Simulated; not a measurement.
## ZrN/GaN/HfB2: conductance against the thickness of the layer

Wanted: T(E), the conductance and its decay constant for ZrN/GaN/HfB2. The lower electrode is ZrN rock salt(111), the upper one HfB2 AlB2(0001); the barrier is GaN wurtzite(0001) (whole bilayers). In the first transport cell, after relaxation, the nearest pair of electrode and barrier is Zr–N at 2.49 Å, at a slant, at the lower face and Hf–Ga at 2.96 Å, at a slant, at the upper one. All share a net of side 3.236 Å, which strains the lower electrode by -0.5 %, the upper one by +2.7 % and the barrier by +0.5 %, against typed lattice constants near PBE's. The first steps treat the bulk electrodes alone.

Method: PBE DFT, plane waves, PAW files, in the first sound run; inputs show where later runs differ.

## (1) The structure

Symmetry: R-3m, No. 166, trigonal system. Conventional cell: a = 3.236 Å, b = 3.236 Å, c = 7.996 Å, α = 90.00°, β = 90.00°, γ = 120.00°. Zr has 6 N at 2.29 Å nearest. Nearest to N lie 6 Zr at 2.29 Å. Farther neighbours and most contacts between anions are not listed.

## (2) Layer spacing of the electrode, 6 atoms, electrode ZrN rock salt(111)

The electrode is held to the junction's net and relaxed along the normal; its spacing is used for the ideal lead layers.

input.yaml

```yaml
crystal:
  lattice:
    - [3.236, 0.0, 0.0]
    - [-1.618, 2.8024582066, 0.0]
    - [0.0, 0.0, 7.9960531498]
  atoms:
    - { symbol: Zr, position: [0.0, 0.0, 0.0] }
    - { symbol: "N", position: [0.3333333333, 0.6666666667, 0.1666666667] }
    - { symbol: Zr, position: [0.6666666667, 0.3333333333, 0.3333333333] }
    - { symbol: "N", position: [0.0, 0.0, 0.5] }
    - { symbol: Zr, position: [0.3333333333, 0.6666666667, 0.6666666667] }
    - { symbol: "N", position: [0.6666666667, 0.3333333333, 0.8333333333] }
kpoints:
  mp_grid: { grid: [12, 12, 4] }
scf:
  occupations: { method: fermi_dirac, width: 0.1 }
  max_iter: 150
hamiltonian:
  xc: pbe
relax:
  f_tol: 0.01
  max_steps: 40
  cell: { fix: [a, b, angles] }
```

Started as:

```
$ dft run input.yaml --threads 4 --pin off --max-ram 10240MiB --backend cpu --events-out ev --progress --plain --runs-dir out
```

Numbers of over 12 decimals in the logs are rounded to 6 here.

Output:

```text
Engine: dft, aarch64-unknown-linux-gnu
Pseudopotentials: kind: paw
Pseudopotential: Zr, paw, valence charge 12, recommended cutoff 420 eV (normal), Zr.paw
Pseudopotential: N, paw, valence charge 5, recommended cutoff 420 eV (normal), N.paw
Functional definition: PBE
  parameter kappa = 0.804
  parameter beta = 0.066725
  exchange = pbe_x(kappa = kappa, mu = beta*pi^2/3)
  correlation = pbe_c(beta = beta)
Crystal: 6 atoms, lattice volume = 72.514 Å³
Basis set: ecut = 420 eV, 1443 PW (Γ), exchange–correlation on 48×48×108 points (8 copies of the dense FFT grid, shifted against one another)
Bands: 32, of which v1, the nominal top of the filled ones, is band 26 counted from 1 (25 counted from 0)
Symmetry: 36 space group operations
Space group: R-3m (ITA 166), of the structure as read, at distance tolerance 4.2e-5 Å
k-points: 69 of 576
Non-local potential: Zr, projectors of the file, l = 0: 3, l = 1: 2, l = 2: 2, l = 3: 2
Non-local potential: N, projectors of the file, l = 0: 2, l = 1: 2, l = 2: 1
PAW form: soft (Blöchl's): semilocal exchange-correlation on the pseudo side does not see the compensation charge
PAW one-centre angular grid: Zr, 590 points (default); XC on 64 Gauss nodes
PAW one-centre angular grid: N, 110 points (default); XC on 64 Gauss nodes
Initial density: superposition of atomic densities (neutral atoms: chi_scale 0, normalization atom), corrected by the library's trained network
Initial wavefunctions: pseudopotential atomic-orbital guess
Functional: x = pbe(κ = 0.804, μ = 0.219515), c = pbe(β = 0.066725)
SCF iter   1: F=—  HF=-13713.966508 eV  |F-HF|=—  |Δ(HF+E_count)|=         —  Δρ=1.22e-3  dr2=1.15e-3  ethr=1.77e-3  ⟨swp⟩=4.7  Hψ=8433  notcnv=0
preconditioner: auto → Kerker (q_TF=auto, 2.573 Å⁻¹)  [metal: Δε(μ)=0.020 eV  Ē_g=17.402 eV  σ=0.100 eV  W_gap=0.05  n_scr=24 (ndim 8)  ℏωp=29.3 eV  f_vac=0.000  D(μ)=1.88/eV (n_scr^D=4)]
SCF iter   2: F=—  HF=-13713.964694 eV  |F-HF|=—  |Δ(HF+E_count)|=   1.81e-3  Δρ=4.31e-4  dr2=6.92e-5  ethr=2.25e-6  ⟨swp⟩=2.0  Hψ=4516  notcnv=0
SCF iter   3: F=—  HF=-13713.964759 eV  |F-HF|=—  |Δ(HF+E_count)|=   6.52e-5  Δρ=2.18e-4  dr2=1.88e-5  ethr=1.36e-7  ⟨swp⟩=2.1  Hψ=2965  notcnv=0
SCF iter   4: F=—  HF=-13713.964775 eV  |F-HF|=—  |Δ(HF+E_count)|=   1.60e-5  Δρ=3.47e-5  dr2=4.61e-7  ethr=3.69e-8  ⟨swp⟩=2.2  Hψ=3718  notcnv=0
iter 5 did not close the SCF: its close was put off for the readings that it lacked (scf_convergence_deferred on its scf_iter line)
SCF iter   5: F=-13713.964776 eV  HF=-13713.964776 eV  |F-HF|=4.40e-8  |Δ(HF+E_count)|=   2.31e-7  Δρ=1.04e-5  dr2=8.42e-8  ethr=9.05e-10  ⟨swp⟩=2.0  Hψ=3798  notcnv=0
SCF iter   6: F=-13713.964776 eV  HF=-13713.964776 eV  |F-HF|=6.44e-10  |Δ(HF+E_count)|=   7.81e-9  Δρ=2.42e-6  dr2=3.00e-9  ethr=1.65e-10  ⟨swp⟩=2.0  Hψ=7194  notcnv=0
SCF 1 converged in 6 iterations: F = -13713.964776 eV  dr2 = 3.00e-9
  greatest PAW one-centre occupation: 0.996 electrons in one spin orbital (limit 2), on the Zr atom at site 4 (counted from 0), in its partial waves of l = 0
relax step   1: F+E_penalty+E_count = -13713.96477564 eV  Δ(F+E_penalty+E_count) = +0.000e0 eV  max|allowed force component| = 3.357e-27 eV/Å  Δτ_max = 0.0000 Å  P = +0.862 GPa  Ω = 72.514 Å³  fix = [a, b, alpha, beta, gamma]  reactions: a +1.609, b +1.609 GPa  (6 SCF iters, dr2 threshold 1.00e-7 eV, accepted)
Crystal: 6 atoms, lattice volume = 72.296 Å³
Basis set: ecut = 420 eV, 1419 PW (Γ), exchange–correlation on 48×48×108 points (8 copies of the dense FFT grid, shifted against one another)
Initial density: handed on by an earlier stage of this run
Initial wavefunctions: those handed on with the density
iter 1 solved again at ethr=4.25e-7 eV; its pass at ethr=3.10e-3 eV (dr2=2.17e-4 eV) is discarded
SCF iter   1: F=—  HF=-13713.965318 eV  |F-HF|=—  |Δ(HF+E_count)|=         —  Δρ=4.95e-4  dr2=1.88e-4  ethr=4.25e-7  ⟨swp⟩=2.2  Hψ=10596  notcnv=0
preconditioner: auto → Kerker (q_TF=auto, 2.574 Å⁻¹)  [metal: Δε(μ)=0.017 eV  Ē_g=17.411 eV  σ=0.100 eV  W_gap=0.04  n_scr=24 (ndim 8)  ℏωp=29.3 eV  f_vac=0.000  D(μ)=1.86/eV (n_scr^D=4)]
SCF iter   2: F=—  HF=-13713.965269 eV  |F-HF|=—  |Δ(HF+E_count)|=   4.95e-5  Δρ=1.30e-4  dr2=1.06e-5  ethr=3.69e-7  ⟨swp⟩=2.0  Hψ=3094  notcnv=0
SCF iter   3: F=—  HF=-13713.965267 eV  |F-HF|=—  |Δ(HF+E_count)|=   1.85e-6  Δρ=7.58e-5  dr2=4.03e-6  ethr=1.18e-9  ⟨swp⟩=4.0  Hψ=7360  notcnv=0
SCF iter   4: F=-13713.965266 eV  HF=-13713.965266 eV  |F-HF|=2.78e-9  |Δ(HF+E_count)|=   1.13e-6  Δρ=1.06e-5  dr2=6.08e-8  ethr=1.18e-9  ⟨swp⟩=2.9  Hψ=8459  notcnv=0
SCF 2 converged in 4 iterations: F = -13713.965266 eV  dr2 = 6.08e-8
relax step   2: F+E_penalty+E_count = -13713.96526572 eV  Δ(F+E_penalty+E_count) = -4.901e-4 eV  max|allowed force component| = 7.408e-26 eV/Å  Δτ_max = 0.0000 Å  P = +1.640 GPa  Ω = 72.296 Å³  energy of the carried Pulay correction = +4.988e-4 eV  fix = [a, b, alpha, beta, gamma]  (4 SCF iters, dr2 threshold 6.00e-7 eV, rejected (line search))
Crystal: 6 atoms, lattice volume = 72.406 Å³
iter 1 solved again at ethr=1.08e-7 eV; its pass at ethr=3.10e-3 eV (dr2=5.48e-5 eV) is discarded
SCF iter   1: F=—  HF=-13713.965255 eV  |F-HF|=—  |Δ(HF+E_count)|=         —  Δρ=2.51e-4  dr2=4.77e-5  ethr=1.08e-7  ⟨swp⟩=2.2  Hψ=10519  notcnv=0
preconditioner: auto → Kerker (q_TF=auto, 2.573 Å⁻¹)  [metal: Δε(μ)=0.017 eV  Ē_g=17.403 eV  σ=0.100 eV  W_gap=0.04  n_scr=24 (ndim 8)  ℏωp=29.3 eV  f_vac=0.000  D(μ)=1.87/eV (n_scr^D=4)]
SCF iter   2: F=—  HF=-13713.965236 eV  |F-HF|=—  |Δ(HF+E_count)|=   1.99e-5  Δρ=6.59e-5  dr2=2.42e-6  ethr=9.36e-8  ⟨swp⟩=2.0  Hψ=3098  notcnv=0
SCF iter   3: F=—  HF=-13713.965235 eV  |F-HF|=—  |Δ(HF+E_count)|=   5.94e-8  Δρ=3.77e-5  dr2=8.97e-7  ethr=4.74e-9  ⟨swp⟩=1.1  Hψ=2213  notcnv=0
SCF iter   4: F=—  HF=-13713.965235 eV  |F-HF|=—  |Δ(HF+E_count)|=   2.40e-7  Δρ=5.08e-6  dr2=1.42e-8  ethr=1.76e-9  ⟨swp⟩=2.9  Hψ=4140  notcnv=0
SCF iter   5: F=—  HF=-13713.965235 eV  |F-HF|=—  |Δ(HF+E_count)|=   1.15e-9  Δρ=8.25e-7  dr2=3.44e-10  ethr=2.79e-11  ⟨swp⟩=2.1  Hψ=3302  notcnv=0
SCF iter   6: F=-13713.965235 eV  HF=-13713.965235 eV  |F-HF|=5.46e-12  |Δ(HF+E_count)|=  1.40e-10  Δρ=1.93e-7  dr2=1.90e-11  ethr=1.00e-12  ⟨swp⟩=4.0  Hψ=7838  notcnv=0
SCF 3 converged in 6 iterations: F = -13713.965235 eV  dr2 = 1.90e-11
relax step   3: F+E_penalty+E_count = -13713.96523523 eV  Δ(F+E_penalty+E_count) = -4.596e-4 eV  max|allowed force component| = 1.081e-28 eV/Å  Δτ_max = 0.0000 Å  P = +1.245 GPa  Ω = 72.406 Å³  energy of the carried Pulay correction = +2.463e-4 eV  fix = [a, b, alpha, beta, gamma]  reactions: a +1.868, b +1.868 GPa  (6 SCF iters, accepted)
Initial wavefunctions: pseudopotential atomic-orbital guess (no wavefunctions were taken with the density)
iter 1 solved again at ethr=3.80e-8 eV; its pass at ethr=3.10e-3 eV (dr2=1.94e-5 eV) is discarded
SCF iter   1: F=—  HF=-13713.965003 eV  |F-HF|=—  |Δ(HF+E_count)|=         —  Δρ=8.37e-6  dr2=6.82e-9  ethr=3.80e-8  ⟨swp⟩=3.1  Hψ=15076  notcnv=0
preconditioner: auto → Kerker (q_TF=auto, 2.573 Å⁻¹)  [metal: Δε(μ)=0.018 eV  Ē_g=17.404 eV  σ=0.100 eV  W_gap=0.04  n_scr=24 (ndim 8)  ℏωp=29.3 eV  f_vac=0.000  D(μ)=1.87/eV (n_scr^D=4)]
SCF iter   2: F=—  HF=-13713.964994 eV  |F-HF|=—  |Δ(HF+E_count)|=   8.38e-6  Δρ=4.40e-6  dr2=1.93e-9  ethr=1.34e-11  ⟨swp⟩=2.0  Hψ=4029  notcnv=0
SCF iter   3: F=—  HF=-13713.964994 eV  |F-HF|=—  |Δ(HF+E_count)|=   5.13e-9  Δρ=1.48e-6  dr2=1.86e-10  ethr=3.79e-12  ⟨swp⟩=2.1  Hψ=2826  notcnv=0
SCF iter   4: F=-13713.964994 eV  HF=-13713.964994 eV  |F-HF|=1.82e-12  |Δ(HF+E_count)|=  6.73e-10  Δρ=8.21e-8  dr2=1.87e-12  ethr=1.00e-12  ⟨swp⟩=4.0  Hψ=6964  notcnv=0
SCF 4 converged in 4 iterations: F = -13713.964994 eV  dr2 = 1.87e-12
relax step   4: F+E_penalty+E_count = -13713.96499430 eV  Δ(F+E_penalty+E_count) = +2.409e-4 eV  max|allowed force component| = 3.449e-28 eV/Å  Δτ_max = 0.0000 Å  P = +1.240 GPa  Ω = 72.406 Å³  fix = [a, b, alpha, beta, gamma]  reactions: a +1.865, b +1.865 GPa  stress off target by 1.08e-2 GPa on what of the cell is left free  SCF on the basis re-selected at this cell (its energy is not comparable with the rows above)  (4 SCF iters)
basis re-selected at this cell: Δ(F+E_penalty+E_count) = +2.409e-4 eV, ΔP = -0.005 GPa vs the last step (what re-selecting the basis moved, of the pressure what is left beyond the Pulay correction that the steps carried, after the strain that the cell walked since its last selection, with what the two solves' SCF thresholds leave and, on support functions, any second-order correction that the steps lacked; it is no m [...]
SCF converged after 4 iterations
Free energy (F): -13713.964994 eV
Harris-Foulkes:  -13713.964994 eV  (|F-HF|=1.82e-12)
Internal energy: -13713.902652 eV  (E = F + TS)
E sigma→0 (E₀):  -13713.933823 eV
Entropy (-TS):   -0.062342 eV (-10.390 meV/atom)
Fermi energy:    17.637559 eV
--- Per-component energies (eV) ---
  E_band       = -79.410501
  E_kinetic    = 1402.511320
  E_local      = -1871.417434  (includes V_loc(G=0)·N_el)
  E_nonlocal   = 369.486453
  E_hartree    = 563.569621
  E_xc         = -672.809377
  E_vxc        = -812.248842  (∫ρ·V_xc dr)
  E_paw        = -9241.284475  (= ΣΔE_a)
  E_vpaw       = -294.881565  (= ΣTr[D̂ρ^β])
  E_aug_tail   = 0.000348  (compensation charges beyond the density's cutoff)
  E_ewald      = -4263.959109
  E_smearing   = -0.062342  (= −TS)
  E_closure    = -0.000000  (closes the sum)
  Σ components = -13713.964994   (vs F -13713.964994, Δ=0.00e0)
--- Forces (eV/Å), atoms counted from 1 ---
  atom   1  Zr     0.00000000     0.00000000     0.00000000
  atom   2  N      0.00000000     0.00000000     0.00000000
  atom   3  Zr    -0.00000000    -0.00000000     0.00000000
  atom   4  N      0.00000000     0.00000000     0.00000000
  atom   5  Zr     0.00000000     0.00000000     0.00000000
  atom   6  N      0.00000000    -0.00000000    -0.00000000
  max |Σ_I F_I| component: 3.63e-28 eV/Å
--- Stress (GPa, compression-positive) ---
        1.865346       0.000000      -0.000000
       -0.000000       1.865346       0.000000
       -0.000000       0.000000      -0.010842
  P = ⅓ Tr σ = 1.2400 GPa (12.400 kbar)
--- Relaxed structure (3 steps of the walk, 2 accepted, 1 SCFs on fresh bases) ---
  F+E_penalty+E_count = -13713.96499430 eV   max|allowed force component| = 3.449e-28 eV/Å   (the final SCF, on the basis selected at the relaxed cell)
  cell:  # Å, volume = 72.4063 Å³
    - [3.236000, 0, 0]
    - [-1.618000, 2.802458, 0]
    - [0, 0, 7.984145]
  atoms:
    - { symbol: Zr, position: [0, 0, 0] }
    - { symbol: N, position: [0.333333, 0.666667, 0.166667] }
    - { symbol: Zr, position: [0.666667, 0.333333, 0.333333] }
    - { symbol: N, position: [0, 0, 0.500000] }
    - { symbol: Zr, position: [0.333333, 0.666667, 0.666667] }
    - { symbol: N, position: [0.666667, 0.333333, 0.833333] }
```

Run time: 8.8 s. Hardware: 4 threads of Arm Neoverse V1, shared host; peak memory 0.47 GiB; 32 s of CPU time.

This run has no spin polarisation although its electron count is odd.

Step by step:

```csv
step,energy less that of the first step (eV),largest force component (eV/Å),pressure (GPa),volume (Å³)
1,0.0000,0.0000,0.86,72.51
2,-0.0005,0.0000,1.64,72.30
3,-0.0005,0.0000,1.25,72.41
4*,-0.0002,0.0000,1.24,72.41
```

Relaxation steps marked * repeat the geometry before them on a plane-wave basis chosen anew for their cell, so energy and pressure can jump there. Relaxation step 2 was tried and not accepted.

The run keeps the 36 symmetry operations that it works with, so distortions that break them were not tested.

```
conventional cell, symmetrised  before  after  change
                         a (Å)   3.236  3.236  -0.0 %
                         b (Å)   3.236  3.236  -0.0 %
                         c (Å)   7.996  7.984  -0.1 %
              volume (Å³/atom)   12.09  12.07  -0.1 %
```

The relaxed structure:

```xyz
6
Lattice="3.2360 0.0000 0.0000 -1.6180 2.8025 0.0000 0.0000 0.0000 7.9841" Properties=species:S:1:pos:R:3 pbc="T T T"
Zr    0.0000    0.0000    0.0000
N     0.0000    1.8683    1.3307
Zr    1.6180    0.9342    2.6614
N     0.0000    0.0000    3.9921
Zr    0.0000    1.8683    5.3228
N     1.6180    0.9342    6.6535
```

Numbers from this step:

- free energy: -13713.9650 eV
- Fermi energy: 17.64 eV
- pressure: 1.240 GPa

## (3) The strained electrode, 3 atoms, electrode HfB2 AlB2(0001)

System of this step: HfB2. Symmetry: P6/mmm, No. 191, hexagonal system. The conventional cell has a = 3.236 Å, b = 3.236 Å, c = 3.423 Å, α = 90.00°, β = 90.00°, γ = 120.00°. Hf has 12 B at 2.53 Å nearest. B has 3 B at 1.87 Å and 6 Hf at 2.53 Å nearest. Farther neighbours are not listed.

The electrode is held to the junction's net and relaxed along the normal; its spacing is used for the ideal lead layers.

input.yaml, the sections that differ from step 2:

```yaml
crystal:
  lattice:
    - [3.236, 0.0, 0.0]
    - [-1.618, 2.8024582066, 0.0]
    - [0.0, 0.0, 3.4233022222]
  atoms:
    - { symbol: Hf, position: [0.0, 0.0, 0.0] }
    - { symbol: B, position: [0.3333333333, 0.6666666667, 0.5] }
    - { symbol: B, position: [0.6666666667, 0.3333333333, 0.5] }
kpoints:
  mp_grid: { grid: [12, 12, 9] }
# scf, hamiltonian, relax: as in step 2
```

Output:

```text
[...]
Crystal: 3 atoms, lattice volume = 31.045 Å³
Basis set: ecut = 420 eV, 623 PW (Γ), exchange–correlation on 48×48×48 points (8 copies of the dense FFT grid, shifted against one another)
Bands: 20, of which v1, the nominal top of the filled ones, is band 16 counted from 1 (15 counted from 0)
Symmetry: 24 space group operations
[...]
k-points: 95 of 1296
[...]
SCF iter   1: F=—  HF=-16036.134573 eV  |F-HF|=—  |Δ(HF+E_count)|=         —  Δρ=2.33e-3  dr2=2.55e-3  ethr=1.77e-3  ⟨swp⟩=4.1  Hψ=7333  notcnv=0
[...]
SCF iter   6: F=-16036.133880 eV  HF=-16036.133880 eV  |F-HF|=3.72e-8  |Δ(HF+E_count)|=   4.63e-7  Δρ=7.23e-6  dr2=1.74e-8  ethr=3.13e-10  ⟨swp⟩=3.6  Hψ=8959  notcnv=0
SCF 1 converged in 6 iterations: F = -16036.133880 eV  dr2 = 1.74e-8
[...]
relax step   1: F+E_penalty+E_count = -16036.13387954 eV  Δ(F+E_penalty+E_count) = +0.000e0 eV  max|allowed force component| = 1.480e-16 eV/Å  Δτ_max = 0.0000 Å  P = -9.596 GPa  Ω = 31.045 Å³  fix = [a, b, alpha, beta, gamma]  reactions: a -15.051, b -15.051 GPa  (6 SCF iters, dr2 threshold 1.00e-7 eV, accepted)
Crystal: 3 atoms, lattice volume = 31.231 Å³
[...]
SCF iter   5: F=-16036.133766 eV  HF=-16036.133766 eV  |F-HF|=1.03e-8  |Δ(HF+E_count)|=   2.68e-8  Δρ=1.39e-5  dr2=2.26e-8  ethr=9.37e-10  ⟨swp⟩=4.2  Hψ=6895  notcnv=0
SCF 2 converged in 5 iterations: F = -16036.133766 eV  dr2 = 2.26e-8
relax step   2: F+E_penalty+E_count = -16036.13376575 eV  Δ(F+E_penalty+E_count) = +1.138e-4 eV  max|allowed force component| = 1.665e-16 eV/Å  Δτ_max = 0.0000 Å  P = -10.809 GPa  Ω = 31.231 Å³  energy of the carried Pulay correction = -2.051e-4 eV  fix = [a, b, alpha, beta, gamma]  reactions: a -15.643, b -15.643 GPa  (5 SCF iters, dr2 threshold 3.00e-7 eV, accepted)
Crystal: 3 atoms, lattice volume = 31.144 Å³
[...]
SCF iter   4: F=-16036.134172 eV  HF=-16036.134172 eV  |F-HF|=3.52e-8  |Δ(HF+E_count)|=   4.30e-8  Δρ=2.33e-5  dr2=1.03e-7  ethr=9.37e-10  ⟨swp⟩=4.4  Hψ=6990  notcnv=0
SCF 3 converged in 4 iterations: F = -16036.134172 eV  dr2 = 1.03e-7
relax step   3: F+E_penalty+E_count = -16036.13417235 eV  Δ(F+E_penalty+E_count) = -4.066e-4 eV  max|allowed force component| = 3.269e-16 eV/Å  Δτ_max = 0.0000 Å  P = -10.252 GPa  Ω = 31.144 Å³  energy of the carried Pulay correction = -1.099e-4 eV  fix = [a, b, alpha, beta, gamma]  reactions: a -15.372, b -15.372 GPa  (4 SCF iters, dr2 threshold 3.00e-7 eV, accepted)
[...]
SCF iter   6: F=-16036.134276 eV  HF=-16036.134276 eV  |F-HF|=3.64e-12  |Δ(HF+E_count)|=  7.28e-12  Δρ=8.41e-8  dr2=7.98e-13  ethr=1.00e-12  ⟨swp⟩=5.3  Hψ=8279  notcnv=0
SCF 4 converged in 6 iterations: F = -16036.134276 eV  dr2 = 7.98e-13
relax step   4: F+E_penalty+E_count = -16036.13427603 eV  Δ(F+E_penalty+E_count) = -1.037e-4 eV  max|allowed force component| = 2.961e-16 eV/Å  Δτ_max = 0.0000 Å  P = -10.247 GPa  Ω = 31.144 Å³  fix = [a, b, alpha, beta, gamma]  reactions: a -15.369, b -15.369 GPa  stress off target by 2.58e-3 GPa on what of the cell is left free  SCF on the basis re-selected at this cell (its energy is not comparable with the rows above)  (6 SCF iters)
basis re-selected at this cell: Δ(F+E_penalty+E_count) = -1.037e-4 eV, ΔP = +0.005 GPa vs the last step (what re-selecting the basis moved, of the pressure what is left beyond the Pulay correction that the steps carried, after the strain that the cell walked since its last selection, with what the two solves' SCF thresholds leave and, on support functions, any second-order correction that the steps lacked; it is no m [...]
SCF converged after 6 iterations
Free energy (F): -16036.134276 eV
[...]
Internal energy: -16036.125171 eV  (E = F + TS)
E sigma→0 (E₀):  -16036.129724 eV
Entropy (-TS):   -0.009105 eV (-3.035 meV/atom)
Fermi energy:    19.610198 eV
[...]
--- Stress (GPa, compression-positive) ---
      -15.368777      -0.000000       0.000000
        0.000000     -15.368777       0.000000
        0.000000       0.000000      -0.002585
  P = ⅓ Tr σ = -10.2467 GPa (-102.467 kbar)
--- Relaxed structure (3 steps of the walk, 3 accepted, 1 SCFs on fresh bases) ---
[...]
cell:  # Å, volume = 31.1444 Å³
    - [3.236000, 0, 0.0]
    - [-1.618000, 2.802458, 0.0]
    - [0.0, 0.0, 3.434257]
  atoms:
    - { symbol: Hf, position: [0, 0, 0.0] }
    - { symbol: B, position: [0.333333, 0.666667, 0.500000] }
    - { symbol: B, position: [0.666667, 0.333333, 0.500000] }
```

The job ended after 3.8 s (4 threads; peak memory 0.37 GiB; 14 s of CPU time).

Step by step:

```
step  energy less that of the first step (eV)  largest force component (eV/Å)  pressure (GPa)  volume (Å³)
   1                                   0.0000                          0.0000           -9.60        31.05
   2                                   0.0001                          0.0000          -10.81        31.23
   3                                  -0.0003                          0.0000          -10.25        31.14
  4*                                  -0.0004                          0.0000          -10.25        31.14
```

Relaxation steps marked * repeat the geometry before them on a plane-wave basis chosen anew for their cell, so energy and pressure can jump there.

Forces are held to the 24 operations that the run works with; a distortion that breaks them can't arise in this run.

```csv
"conventional cell, symmetrised",before,after,change
a (Å),3.236,3.236,-0.0 %
b (Å),3.236,3.236,-0.0 %
c (Å),3.423,3.434,+0.3 %
volume (Å³/atom),10.35,10.38,+0.3 %
```

Final coordinates:

```
Hf B
1.0
     3.23600    0.00000    0.00000
    -1.61800    2.80246    0.00000
     0.00000    0.00000    3.43426
Hf B
1 2
Direct
  0.00000 0.00000 0.00000
  0.33333 0.66667 0.50000
  0.66667 0.33333 0.50000
```

This step gave:

* free energy: -16036.1343 eV
* Fermi energy: 19.61 eV
* pressure: -10.25 GPa

(Part 1 of 6 ends here.)

[Logs are printed without paths, hosts, clocks, repeated set-up lines and the standing remarks that a program may print on its own settings, such as how far it seeks lower states.]

[Hosts, paths, dates, database ids (printed as entryN), source tags and the programs' standing remarks are cut or masked in the printed files.]
